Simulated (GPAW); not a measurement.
# Screening of a field by 2H-WSeTe monolayer, part 2 of 2

How does 2H-WSeTe monolayer screen a perpendicular field?

GPAW 26.7.0; GPAW, PAW setups; layer in a repeated cell with vacuum, relaxation of atoms and in-plane cell (the session's first sound run).

So far. Step 8 (In a field): The dipole is now -0.00490 e Å, against -0.039 in the run without a field.

**9. In a field (continued)**

Level of this step: GPAW, PAW setups; slab in vacuum (GPAW).

Electrostatic potential energy of an electron (without an applied field's), less the Fermi level, planar mean against z:

z (Å), electrostatic potential energy of an electron (without an applied field's), less the Fermi level, planar mean (eV) and a bar from the least value:
```
        0        4.3 ##############################
        1        4.5 ##############################
        2        4.5 ##############################
        3        4.5 ##############################
        4        4.5 ##############################
        5        4.5 ##############################
        6        4.5 ##############################
        7        4.3 ##############################
        8        0.2 #########################
        9      -22.5 
       10       -5.1 ###################
       11      -19.3 ###
       12       -8.8 ###############
       13       -6.2 ##################
       14        3.5 #############################
       15        4.0 #############################
       16        4.0 #############################
       17        4.0 #############################
       18        4.0 #############################
       19        4.0 #############################
       20        4.0 #############################
       21        4.0 #############################
```

The dipole is now 0.0286 e Å, against -0.039 in the run without a field.

**10. In a field**

The input, run.py:

```python
import json
import numpy as np
from ase import Atoms
from gpaw import GPAW, PW
from gpaw.external import ConstantElectricField

slab = Atoms(
    ['Te', 'W', 'Se'],
    positions=[
        [0.00000, 1.98181, 9.00000],
        [0.00000, 0.00000, 10.86944],
        [0.00000, 1.98181, 12.49548]],
    cell=[[3.43259, -0.0, 0.0], [-1.7163, 2.97272, 0.0], [0.0, 0.0, 21.4955]],
    pbc=[True, True, False])

slab.calc = GPAW(mode=PW(400), xc='PBE', kpts={'size': (9, 9, 1), 'gamma': True},
                 occupations={'name': 'fermi-dirac', 'width': 0.05}, nbands='160%',
                 convergence={'density': 1e-05}, maxiter=200,
                 poissonsolver={'dipolelayer': 'xy'},
                 external=ConstantElectricField(0.3, [0, 0, 1]),
                 symmetry={'tolerance': 1e-3}, txt='slab.txt')
result = {}
energy = slab.get_potential_energy()
fermi = slab.calc.get_fermi_level()
v = slab.calc.get_electrostatic_potential().mean((0, 1)) - fermi
n = slab.calc.get_pseudo_density().mean((0, 1))
L = slab.cell[2, 2]
z = np.arange(len(v)) * L / len(v)
low, high = slab.positions[:, 2].min(), slab.positions[:, 2].max()
below, above = np.interp([low - 6.8, high + 6.8], z, v)
slopes = [np.interp(x, z, np.gradient(v, z)) for x in (low - 6.8, high + 6.8)]
eps = np.array([[slab.calc.get_eigenvalues(k, s) for k in range(len(slab.calc.get_ibz_k_points()))]
                for s in range(slab.calc.get_number_of_spins())]) - fermi
top, bottom = eps[eps < 0].max(), eps[eps > 0].min()
dipole = slab.get_dipole_moment()[2]
print(f'energy {energy:.4f} eV, Fermi level {fermi:.4f} eV, dipole {dipole:.5f} e A')
print(f'potential 6.8 A off the faces, from the Fermi level: lower {below:.4f} eV, upper {above:.4f} eV')
print(f'slope of the potential there: lower {slopes[0]:.5f}, upper {slopes[1]:.5f} eV/A')
print(f'nearest levels on the mesh: {top:.4f} and {bottom:.4f} eV')
print('magnetic moment', round(slab.get_magnetic_moment(), 3))
result.update(energy=energy, fermi=fermi, dipole=dipole, below=below, above=above, slopes=slopes, edges=[top, bottom],
              z=z.tolist(), v=v.tolist(), n=n.tolist(), positions=slab.positions.tolist(),
              forces=slab.get_forces(apply_constraint=False).tolist(), moments=slab.get_magnetic_moments().tolist())
json.dump(result, open('result.json', 'w'))
```

Run with:

```bash
OMP_NUM_THREADS=1 OPENBLAS_NUM_THREADS=1 python run.py
```

The program printed:

```text
energy -19.1258 eV, Fermi level -0.1828 eV, dipole 0.06211 e A
potential 6.8 A off the faces, from the Fermi level: lower 4.8606 eV, upper 3.7592 eV
slope of the potential there: lower 0.00003, upper -0.00004 eV/A
nearest levels on the mesh: -0.6798 and 0.6830 eV
magnetic moment 0.0
```

It took 2.1 min on 1 thread of Arm Neoverse N1, shared host; peak memory 0.27 GiB.

Table of electrostatic potential energy of an electron (without an applied field's), less the Fermi level, planar mean by z:

```csv
z (Å),"electrostatic potential energy of an electron (without an applied field's), less the Fermi level, planar mean (eV)"
0,4.31
1,4.86
2,4.86
3,4.86
4,4.86
5,4.86
6,4.84
7,4.57
8,0.486
9,-22.3
10,-5.03
11,-19.4
12,-8.90
13,-6.40
14,3.24
15,3.73
16,3.76
17,3.76
18,3.76
19,3.76
20,3.76
21,3.76
```

The dipole is now 0.0621 e Å, against -0.039 in the run without a field.

**11. The series**

The members are put on one axis.

This step: induced dipole against applied field (GPAW 26.7.0).

Table of dipole along the normal by field:

```csv
field (V/Å),dipole along the normal (e·Å)
-0.200,-0.105
-0.100,-0.0718
-0.050,-0.0551
0.000,-0.0386
0.050,-0.0216
0.100,-0.00490
0.200,0.0286
0.300,0.0621
```

**12. A changed run**

One more run, with changed settings.

This step: GPAW, PAW setups; slab in vacuum (GPAW 26.7.0).

Edit run.py of step 10 so:

```diff
@@ -4,3 +4,2 @@
 from gpaw import GPAW, PW
-from gpaw.external import ConstantElectricField
 
@@ -15,7 +14,6 @@
 
-slab.calc = GPAW(mode=PW(400), xc='PBE', kpts={'size': (9, 9, 1), 'gamma': True},
+slab.calc = GPAW(mode=PW(400), xc='pbe96', kpts={'size': (9, 9, 1), 'gamma': True},
                  occupations={'name': 'fermi-dirac', 'width': 0.05}, nbands='160%',
-                 convergence={'density': 1e-05}, maxiter=200,
+                 convergence={'density': 1e-05}, maxiter=50,
                  poissonsolver={'dipolelayer': 'xy'},
-                 external=ConstantElectricField(0.3, [0, 0, 1]),
                  symmetry={'tolerance': 1e-3}, txt='slab.txt')
```

The program printed:

```text
NameError: Unknown functional: pbe96.
```

Wall time 1.1 s (1 thread); peak memory 0.1 GiB.

The input was rejected at the start.

The program's message: “NameError: Unknown functional: pbe96.”

The change that led to it: xc = "pbe96".

**13. What came out**

| Quantity | Value |
| --- | --- |
| work function, upper and lower face (Fermi level placed in the gap by the smearing) | 4.603 and 3.923 eV |
| ionisation energy from the upper face (highest filled level on the mesh) | 5.28 eV |
| electron affinity from the upper face (lowest empty Kohn-Sham level on the mesh) | 3.92 eV |
| dipole along the normal | -0.0386 e Å |
| induced dipole per field | 0.335 e Å per V/Å |
| out-of-plane polarisability per area, α/(ε0 A) | 5.93 Å |

**Reading.** The field induces 0.335 e Å per V/Å, a polarisable thickness α/(ε0 A) of 5.93 Å beside 3.50 Å between the outermost nuclei. A perfect conductor would give the distance between its two image planes; a dielectric of thickness t gives t(1 - 1/ε). The two faces differ by 0.68 eV, the step that the slab's dipole makes (e p/(ε0 A) gives 0.68 eV), so the dipole layer is needed. The levels nearest the Fermi level on the mesh lie 1.36 eV apart, so the slab is gapped there: the smearing puts the Fermi level inside the gap, and from either face the ionisation energy is the work function plus 0.68 eV. Both are Kohn-Sham levels on the mesh, and semilocal gaps are too small, so the affinity tends to come out too large and the ionisation energy too small. The induced dipole is linear in the field over this range. With elements this heavy, spin-orbit coupling can move band edges by tenths of an eV. The relaxation of atoms and cell ran in a fully periodic cell without the dipole layer, so the atoms of this polar layer felt a small spurious field. The layer's cell and atoms come from the relaxation; spin-orbit coupling and temperature are left out.

[Logs are printed without paths, hosts, clocks, repeated set-up lines and the standing remarks that a program may print on its own settings, such as how far it seeks lower states.]

[Hosts, paths, dates, database ids (printed as entryN), source tags and the programs' standing remarks are cut or masked in the printed files.]
